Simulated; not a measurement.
# Zr/AlN/TaC: current against voltage, part 3 of 3

Wanted: I(V) for Zr/AlN/TaC. The lower electrode is Zr hcp(0001), the upper one TaC rock salt(111); the barrier is AlN zinc blende(111) (whole bilayers). In the first transport cell, after relaxation, the nearest pair of electrode and barrier is Zr–N at 2.12 Å, along the normal, at the lower face and Ta–Al at 3.20 Å, at a slant, at the upper one. All share a net of side 3.111 Å, which strains the lower electrode by -3.7 %, the upper one by -1.8 % and the barrier by +0.0 %, against typed lattice constants near PBE's. The first steps treat the bulk electrodes alone.

PBE DFT, plane waves, PAW files (the session's first sound run).

So far. Step 4 (Relaxation): The largest force component on a free atom ends at 0.030 eV/Å. At one or more of this run's solves the program warned of density in the dipole ramp over its bound, where dipole, forces and levels can be off. Step 5 (The voltage sweep): All 5 points reached self-consistency. On every other mesh point the currents change by up to 34 %. The leads' potential repeats within 73 meV, on the large side, so longer leads could move the currents.

**6. The open system: T(E)**

This step: PBE DFT, plane waves, PAW files; ballistic transmission by layer matching between semi-infinite leads.

System of this step: Zr/AlN/TaC. The cell holds 30 atoms: 11 Zr, 2 N, 2 Al, 8 Ta and 7 C. Its edges and angles: a = 3.111 Å, b = 3.111 Å, c = 67.141 Å, α = 90.0°, β = 90.0°, γ = 120.0°. Regions: left electrode, 11 atoms (11 Zr); barrier, 4 atoms (2 N and 2 Al); right electrode, 15 atoms (8 Ta and 7 C). Vacuum lies along c.

The relaxed core is set between ideal electrode layers (this cell holds 4 atomic planes between the electrodes; where that differs from the relaxed slab, whole periods were copied in or cut out without a new relaxation), which the solver continues as semi-infinite leads. A wide energy window on a coarse mesh (12×12) shows where the Fermi level lies against the barrier's bands; the projected density of states shows how far the metals' states reach in.

The input, input.yaml:

```yaml
crystal:
  lattice:
    - [3.111, 0.0, 0.0]
    - [-1.5555, 2.6942050312, 0.0]
    - [0.0, 0.0, 67.1413616794]
  atoms:
    - { symbol: Zr, position: [0.33333333, 0.66666667, 0.1042576413] }
    - { symbol: Zr, position: [0.0, 0.0, 0.1442329276] }
    - { symbol: Zr, position: [0.33333333, 0.66666667, 0.184208214] }
    - { symbol: Zr, position: [0.0, 0.0, 0.2241835003] }
    - { symbol: Zr, position: [0.33333333, 0.66666667, 0.2641587866] }
    - { symbol: Zr, position: [0.0, 0.0, 0.304134073] }
    - { symbol: Zr, position: [0.33333333, 0.66666667, 0.3441093593] }
    - { symbol: Zr, position: [0.0, 0.0, 0.3840846457] }
    - { symbol: Zr, position: [0.33333333, 0.66666667, 0.424059932] }
    - { symbol: Zr, position: [0.0, 0.0, 0.4640352184] }
    - { symbol: Zr, position: [0.33333333, 0.66666667, 0.5067582126] }
    - { symbol: "N", position: [0.33333333, 0.66666667, 0.5383019936] }
    - { symbol: Al, position: [0.66666667, 0.33333333, 0.5476540489] }
    - { symbol: "N", position: [0.66666667, 0.33333333, 0.5759206698] }
    - { symbol: Al, position: [0.0, 0.0, 0.586406588] }
    - { symbol: Ta, position: [0.33333333, 0.66666667, 0.6257744385] }
    - { symbol: C, position: [0.66666667, 0.33333333, 0.6424784431] }
    - { symbol: Ta, position: [0.0, 0.0, 0.6619602828] }
    - { symbol: C, position: [0.33333333, 0.66666667, 0.6814421224] }
    - { symbol: Ta, position: [0.66666667, 0.33333333, 0.7009239621] }
    - { symbol: C, position: [0.0, 0.0, 0.7204058018] }
    - { symbol: Ta, position: [0.33333333, 0.66666667, 0.7398876414] }
    - { symbol: C, position: [0.66666667, 0.33333333, 0.7593694811] }
    - { symbol: Ta, position: [0.0, 0.0, 0.7788513208] }
    - { symbol: C, position: [0.33333333, 0.66666667, 0.7983331604] }
    - { symbol: Ta, position: [0.66666667, 0.33333333, 0.8178150001] }
    - { symbol: C, position: [0.0, 0.0, 0.8372968397] }
    - { symbol: Ta, position: [0.33333333, 0.66666667, 0.8567786794] }
    - { symbol: C, position: [0.66666667, 0.33333333, 0.8762605191] }
    - { symbol: Ta, position: [0.0, 0.0, 0.8957423587] }
kpoints:
  mp_grid: { grid: [12, 12, 1] }
scf:
  occupations: { method: fermi_dirac, width: 0.1 }
  max_iter: 150
hamiltonian:
  xc: pbe
output:
  transmission:
    kmesh: [12, 12]
    e_range: [-2, 3]
    de: 0.1
    leads: [[4, 6], [22, 24]]
  dos: { projected: true, e_range: [-6, 5], de: 0.05 }
  write_potential: true
  write_density: true
  volumetric_format: npy
```

The run is started by

```sh
dft run input.yaml --threads 4 --pin off --max-ram 16384MiB --backend cpu --events-out ev --progress --plain --runs-dir out
```

Run time: 3 min. Hardware: 4 threads of Arm Neoverse V1, shared host; peak memory 3.4 GiB.

This step gave:

- free energy: -129090.2683 eV
- Fermi energy: 12.40 eV
- level to which the leads are filled: 0 eV from the Fermi level
- transmission at the Fermi level (a spin, zone mean): 0.01408
- channels of the lower lead: 0.7431
- channels of the upper lead: 1.25
- potential step in the lower lead: 59.6 meV
- potential step in the upper lead: 43.3 meV

One spin. Transmission, zone mean against energy, zero at the Fermi level:

| energy (eV) | transmission, zone mean |
| --- | --- |
| -2.00 | 2.7e-4 |
| -1.90 | 0.00103 |
| -1.70 | 0.00931 |
| -1.60 | 0.0483 |
| -1.50 | 0.0212 |
| -1.30 | 0.0339 |
| -1.20 | 0.0283 |
| -1.10 | 0.0183 |
| -0.90 | 0.0185 |
| -0.80 | 0.0233 |
| -0.70 | 0.0500 |
| -0.60 | 0.0394 |
| -0.50 | 0.0512 |
| -0.40 | 0.0360 |
| -0.20 | 0.0146 |
| -0.10 | 0.0121 |
| 0.00 | 0.0141 |
| 0.20 | 0.100 |
| 0.30 | 0.0563 |
| 0.40 | 0.0618 |
| 0.50 | 0.125 |
| 0.60 | 0.123 |
| 0.70 | 0.0600 |
| 0.80 | 0.0416 |
| 1.00 | 0.0182 |
| 1.10 | 0.0151 |
| 1.20 | 0.00969 |
| 1.40 | 0.00728 |
| 1.50 | 0.00594 |
| 1.60 | 0.00699 |
| 1.80 | 0.0126 |
| 1.90 | 0.0288 |
| 2.10 | 0.00704 |
| 2.20 | 0.00707 |
| 2.30 | 0.0113 |
| 2.50 | 0.0181 |
| 2.60 | 0.0136 |
| 2.70 | 0.0113 |
| 2.90 | 0.0107 |
| 3.00 | 0.00692 |

One spin. Open channels, zone mean against energy, zero at the Fermi level:

| energy (eV) | lower lead | upper lead |
| --- | --- | --- |
| -2.00 | 0.854 | 0.333 |
| -1.90 | 0.826 | 0.375 |
| -1.70 | 0.535 | 0.521 |
| -1.60 | 0.535 | 0.576 |
| -1.50 | 0.535 | 0.576 |
| -1.30 | 0.979 | 0.618 |
| -1.20 | 0.896 | 0.812 |
| -1.10 | 0.938 | 0.812 |
| -0.90 | 1.08 | 0.938 |
| -0.80 | 1.27 | 0.938 |
| -0.60 | 1.27 | 0.972 |
| -0.50 | 0.854 | 1.06 |
| -0.40 | 1.02 | 1.08 |
| -0.20 | 0.660 | 1.21 |
| -0.10 | 0.618 | 1.21 |
| 0.00 | 0.743 | 1.25 |
| 0.20 | 1.24 | 1.38 |
| 0.30 | 1.31 | 1.29 |
| 0.40 | 1.39 | 1.29 |
| 0.60 | 1.03 | 1.38 |
| 0.70 | 1.15 | 1.43 |
| 0.80 | 1.27 | 1.47 |
| 1.00 | 0.924 | 1.72 |
| 1.10 | 0.826 | 1.76 |
| 1.20 | 0.764 | 1.93 |
| 1.40 | 0.910 | 1.85 |
| 1.50 | 0.951 | 1.47 |
| 1.60 | 1.03 | 1.64 |
| 1.80 | 1.16 | 1.81 |
| 1.90 | 0.993 | 1.97 |
| 2.10 | 1.20 | 2.14 |
| 2.20 | 1.16 | 2.26 |
| 2.30 | 1.12 | 2.35 |
| 2.50 | 1.08 | 2.37 |
| 2.60 | 1.24 | 2.33 |
| 2.70 | 1.28 | 2.08 |
| 2.90 | 1.09 | 1.92 |
| 3.00 | 0.924 | 1.83 |

Transmission over k1 and k2. At 0.0000 eV from the Fermi level.

Values, 12 rows by 12 columns:
```
0.037 0.000 0.000 0.000 0.000 0.000 0.000 0.037 0.001 0.016 0.016 0.001
0.000 0.000 0.000 0.000 0.001 0.000 0.000 0.000 0.000 0.016 0.000 0.016
0.093 0.000 0.000 0.000 0.000 0.000 0.000 0.000 0.000 0.093 0.016 0.016
0.000 0.000 0.001 0.000 0.039 0.004 0.039 0.000 0.001 0.000 0.000 0.001
0.037 0.000 0.000 0.000 0.004 0.015 0.015 0.004 0.000 0.000 0.000 0.037
0.159 0.000 0.000 0.000 0.039 0.015 0.000 0.015 0.039 0.000 0.000 0.000
0.037 0.037 0.000 0.000 0.000 0.004 0.015 0.015 0.004 0.000 0.000 0.000
0.000 0.001 0.000 0.000 0.001 0.000 0.039 0.004 0.039 0.000 0.001 0.000
0.093 0.016 0.016 0.093 0.000 0.000 0.000 0.000 0.000 0.000 0.000 0.000
0.000 0.016 0.000 0.016 0.000 0.000 0.000 0.000 0.001 0.000 0.000 0.000
0.037 0.001 0.016 0.016 0.001 0.037 0.000 0.000 0.000 0.000 0.000 0.000
0.159 0.037 0.000 0.093 0.000 0.037 0.159 0.037 0.000 0.093 0.000 0.037
```
Columns: k1 (b1) from -0.5 to 0.417; rows upwards: k2 (b2) from -0.5 to 0.417.

Open channels of the lower lead over k1 and k2. At 0.0000 eV from the Fermi level.

Values, 12 rows by 12 columns:
```
1.00 0.00 0.00 0.00 0.00 0.00 0.00 1.00 2.00 2.00 2.00 2.00
0.00 0.00 0.00 0.00 2.00 0.00 0.00 0.00 0.00 2.00 0.00 2.00
2.00 0.00 0.00 0.00 0.00 0.00 0.00 0.00 0.00 2.00 2.00 2.00
0.00 0.00 2.00 0.00 2.00 1.00 2.00 0.00 2.00 0.00 0.00 2.00
1.00 0.00 0.00 0.00 1.00 2.00 2.00 1.00 0.00 0.00 0.00 1.00
1.00 0.00 0.00 0.00 2.00 2.00 2.00 2.00 2.00 0.00 0.00 0.00
1.00 1.00 0.00 0.00 0.00 1.00 2.00 2.00 1.00 0.00 0.00 0.00
0.00 2.00 0.00 0.00 2.00 0.00 2.00 1.00 2.00 0.00 2.00 0.00
2.00 2.00 2.00 2.00 0.00 0.00 0.00 0.00 0.00 0.00 0.00 0.00
0.00 2.00 0.00 2.00 0.00 0.00 0.00 0.00 2.00 0.00 0.00 0.00
1.00 2.00 2.00 2.00 2.00 1.00 0.00 0.00 0.00 0.00 0.00 0.00
1.00 1.00 0.00 2.00 0.00 1.00 1.00 1.00 0.00 2.00 0.00 1.00
```
Columns: k1 (b1) from -0.5 to 0.417; rows upwards: k2 (b2) from -0.5 to 0.417.

Open channels of the upper lead over k1 and k2. At 0.0000 eV from the Fermi level.

Ten even steps from '0' (0.00) to '9' (3.00):
```
333663333333
333333333303
663333336633
363366633633
333366663333
333366966333
333336666333
333633666336
633663333336
330333333333
333333336633
333633333633
```
Columns: k1 (b1) from -0.5 to 0.417; rows upwards: k2 (b2) from -0.5 to 0.417.

Projected DOS an atom over height of the atomic layer and energy from the Fermi level. Layers: Zr Zr Zr Zr Zr Zr Zr Zr Zr Zr Zr N Al N Al Ta C Ta C Ta C Ta C Ta C Ta C Ta C Ta; projections on atoms miss part of the total, and the computed bands can run out at the top of the range; a column is the mean of 2 neighbouring layers, the last of those left over.

Values in states/eV, 22 rows by 15 columns, each cell a mean:
```
1.17 1.17 1.14 1.12 1.11 0.45 0.06 0.36 0.41 0.34 0.42 0.46 0.43 0.50 0.84
1.02 1.20 1.19 1.21 1.05 0.53 0.05 0.36 0.32 0.52 0.48 0.43 0.50 0.42 0.54
1.24 1.29 1.38 1.34 1.43 0.88 0.07 0.35 0.24 0.41 0.51 0.45 0.42 0.38 0.51
1.68 1.60 1.54 1.58 1.60 0.87 0.08 0.42 0.24 0.42 0.31 0.32 0.37 0.28 0.33
1.69 1.57 1.71 1.71 1.56 0.73 0.13 0.66 0.22 0.36 0.25 0.32 0.31 0.23 0.43
1.57 0.96 0.84 0.83 1.02 0.54 0.12 0.71 0.29 0.33 0.38 0.33 0.41 0.21 0.72
1.35 1.08 1.13 1.12 1.25 0.49 0.06 0.30 0.18 0.26 0.22 0.27 0.25 0.19 0.99
1.42 1.48 1.42 1.43 1.43 0.59 0.06 0.30 0.20 0.24 0.29 0.29 0.22 0.26 0.83
1.45 1.38 1.37 1.35 1.31 0.57 0.09 0.50 0.24 0.18 0.23 0.23 0.21 0.30 0.70
0.88 0.93 0.99 0.98 0.90 0.43 0.24 0.78 0.27 0.17 0.16 0.14 0.16 0.26 0.41
1.22 1.21 1.15 1.20 1.38 0.66 0.32 0.81 0.31 0.22 0.22 0.23 0.27 0.33 0.40
1.27 1.27 1.31 1.28 1.27 0.70 0.40 0.38 0.21 0.21 0.21 0.20 0.19 0.17 0.13
1.01 1.11 1.13 1.09 1.07 0.45 0.52 0.10 0.07 0.11 0.12 0.10 0.11 0.12 0.10
0.56 0.87 0.86 0.89 0.63 0.70 0.66 0.17 0.11 0.20 0.20 0.16 0.17 0.21 0.21
0.26 0.38 0.38 0.37 0.31 1.21 0.64 0.27 0.21 0.36 0.31 0.36 0.31 0.26 0.36
0.18 0.15 0.17 0.16 0.22 1.17 0.55 0.25 0.17 0.28 0.24 0.32 0.32 0.34 0.49
0.15 0.19 0.15 0.18 0.20 0.71 0.59 0.40 0.54 0.66 0.55 0.52 0.61 0.66 1.04
0.09 0.09 0.14 0.09 0.09 0.34 0.38 0.48 0.95 0.80 0.84 0.80 0.67 0.86 0.85
0.09 0.12 0.10 0.12 0.09 0.61 0.63 0.65 1.76 1.58 1.43 1.42 1.49 1.41 0.99
0.03 0.06 0.05 0.06 0.07 0.56 0.50 0.47 1.20 1.45 1.61 1.66 1.61 1.22 0.50
0.01 0.03 0.04 0.04 0.02 0.23 0.35 0.27 0.62 0.51 0.53 0.50 0.55 0.66 0.65
0.00 0.00 0.00 0.00 0.00 0.15 0.24 0.21 0.47 0.30 0.28 0.28 0.28 0.32 0.30
```
Columns: height of the atomic layer (Å) from 8.34 to 59.5 (not evenly spaced); rows upwards: energy from the Fermi level (eV) from -6 to 1.95.

At the Fermi level the transmission is 0.014, as a zone mean for one spin on this coarse mesh. At the Fermi level the layers of this cell's barrier hold from 0.065 to 0.21 states an eV and atom: none is empty there, through tails of the electrodes' states or through bands of its own. In the worse lead the potential repeats within 60 meV, which the program flags as too much for a lead, so G carries that doubt.

**7. A check of the settings**

This step: PBE DFT, plane waves, PAW files; current against voltage, self-consistent between two reservoirs; changed: basis.ecutrho_ratio = 1.

System of this step: Zr/AlN/TaC. The cell holds 31 atoms: 11 Zr, 2 N, 2 Al, 8 Ta and 8 C. Cell: a = 3.111 Å, b = 3.111 Å, c = 68.449 Å, α = 90.0°, β = 90.0°, γ = 120.0°. Regions: left electrode, 11 atoms (11 Zr); barrier, 4 atoms (2 N and 2 Al); right electrode, 16 atoms (8 Ta and 8 C). Vacuum lies along c.

The setting was drawn as a possible misstep, on purpose. Where the input is shown as a difference, that is against the step before, not the twin.

The input, input.yaml:

```yaml
crystal:
  lattice:
    - [3.111, 0.0, 0.0]
    - [-1.5555, 2.6942050312, 0.0]
    - [0.0, 0.0, 68.4493989224]
  atoms:
    - { symbol: Zr, position: [0.33333333, 0.66666667, 0.1022653246] }
    - { symbol: Zr, position: [0.0, 0.0, 0.1414767012] }
    - { symbol: Zr, position: [0.33333333, 0.66666667, 0.1806880778] }
    - { symbol: Zr, position: [0.0, 0.0, 0.2198994544] }
    - { symbol: Zr, position: [0.33333333, 0.66666667, 0.259110831] }
    - { symbol: Zr, position: [0.0, 0.0, 0.2983222076] }
    - { symbol: Zr, position: [0.33333333, 0.66666667, 0.3375335842] }
    - { symbol: Zr, position: [0.0, 0.0, 0.3767449608] }
    - { symbol: Zr, position: [0.33333333, 0.66666667, 0.4159563373] }
    - { symbol: Zr, position: [0.0, 0.0, 0.4551677139] }
    - { symbol: Zr, position: [0.33333333, 0.66666667, 0.497074291] }
    - { symbol: "N", position: [0.33333333, 0.66666667, 0.5280152845] }
    - { symbol: Al, position: [0.66666667, 0.33333333, 0.5371886263] }
    - { symbol: "N", position: [0.66666667, 0.33333333, 0.5649150847] }
    - { symbol: Al, position: [0.0, 0.0, 0.5752006217] }
    - { symbol: Ta, position: [0.33333333, 0.66666667, 0.6138161703] }
    - { symbol: C, position: [0.66666667, 0.33333333, 0.6302009689] }
    - { symbol: Ta, position: [0.0, 0.0, 0.6493105193] }
    - { symbol: C, position: [0.33333333, 0.66666667, 0.6684200698] }
    - { symbol: Ta, position: [0.66666667, 0.33333333, 0.6875296203] }
    - { symbol: C, position: [0.0, 0.0, 0.7066391707] }
    - { symbol: Ta, position: [0.33333333, 0.66666667, 0.7257487212] }
    - { symbol: C, position: [0.66666667, 0.33333333, 0.7448582717] }
    - { symbol: Ta, position: [0.0, 0.0, 0.7639678221] }
    - { symbol: C, position: [0.33333333, 0.66666667, 0.7830773726] }
    - { symbol: Ta, position: [0.66666667, 0.33333333, 0.8021869231] }
    - { symbol: C, position: [0.0, 0.0, 0.8212964735] }
    - { symbol: Ta, position: [0.33333333, 0.66666667, 0.840406024] }
    - { symbol: C, position: [0.66666667, 0.33333333, 0.8595155745] }
    - { symbol: Ta, position: [0.0, 0.0, 0.8786251249] }
    - { symbol: C, position: [0.33333333, 0.66666667, 0.8977346754] }
kpoints:
  mp_grid: { grid: [12, 12, 1] }
scf:
  occupations: { method: fermi_dirac, width: 0.1 }
  max_iter: 150
hamiltonian:
  xc: pbe
output:
  current_voltage:
    bias: [0.3, 0.5, -0.3, -0.5]
    kmesh: [18, 18]
    leads: [[4, 6], [22, 24]]
    electrode_ends: [10, 15]
  write_potential: true
  write_density: true
  volumetric_format: npy
basis:
  ecutrho_ratio: 1
```

Elapsed: 0.02 s, on 4 threads; peak memory 0.031 GiB.

The program refused the input before any cycle.

The program's message: “Error: output.current_voltage with basis.ecutrho_ratio < 4 — the transmission solver reads the potential up to twice the cutoff's wavenumber; raise basis.ecutrho_ratio to 4 or more, or drop output.cur …”

The change that led to it: basis.ecutrho_ratio = 1.

**8. What came out**

```yaml
conductance_at_zero_bias: 1.6e13 S/m²
current_density_at_minus_0p5_v: -3.1e13 A/m²
current_density_at_minus_0p3_v: -1.1e13 A/m²
current_density_at_plus_0p3_v: 1.1e13 A/m²
current_density_at_plus_0p5_v: 3.5e13 A/m²
```

**Reading.** At 0.5 V the junction carries 3.5e13 A/m². Against the linear law (zero-bias conductance times bias) the currents are 3.7 (-0.5 V), 2.2 (-0.3 V), 2.2 (+0.3 V) and 4.2 (+0.5 V) times as large. At the Fermi level the layers of the barrier in the wide-window run (4 planes) hold from 0.065 to 0.21 states an eV and atom: none is empty there, through tails of the electrodes' states or through bands of its own. The forward current is 1.0 times the reverse one at ±0.3 V and 1.1 times the reverse one at ±0.5 V. On every other mesh point the current differs by up to 34 %, and the leads' misfit reaches 73 meV; ratios near 1 within such errors aren't resolved. Between 90 and 95 % of the bias drops across the junction. No spin-orbit coupling, phonons, disorder or image charges enter; the interfaces are ordered, one cell wide and lattice-matched by strain. Semilocal gaps are too small, which can bring a band edge of the barrier nearer to the Fermi level than it is.

[Logs are printed without paths, hosts, clocks, repeated set-up lines and the standing remarks that a program may print on its own settings, such as how far it seeks lower states.]

[Hosts, paths, dates, database ids (printed as entryN), source tags and the programs' standing remarks are cut or masked in the printed files.]
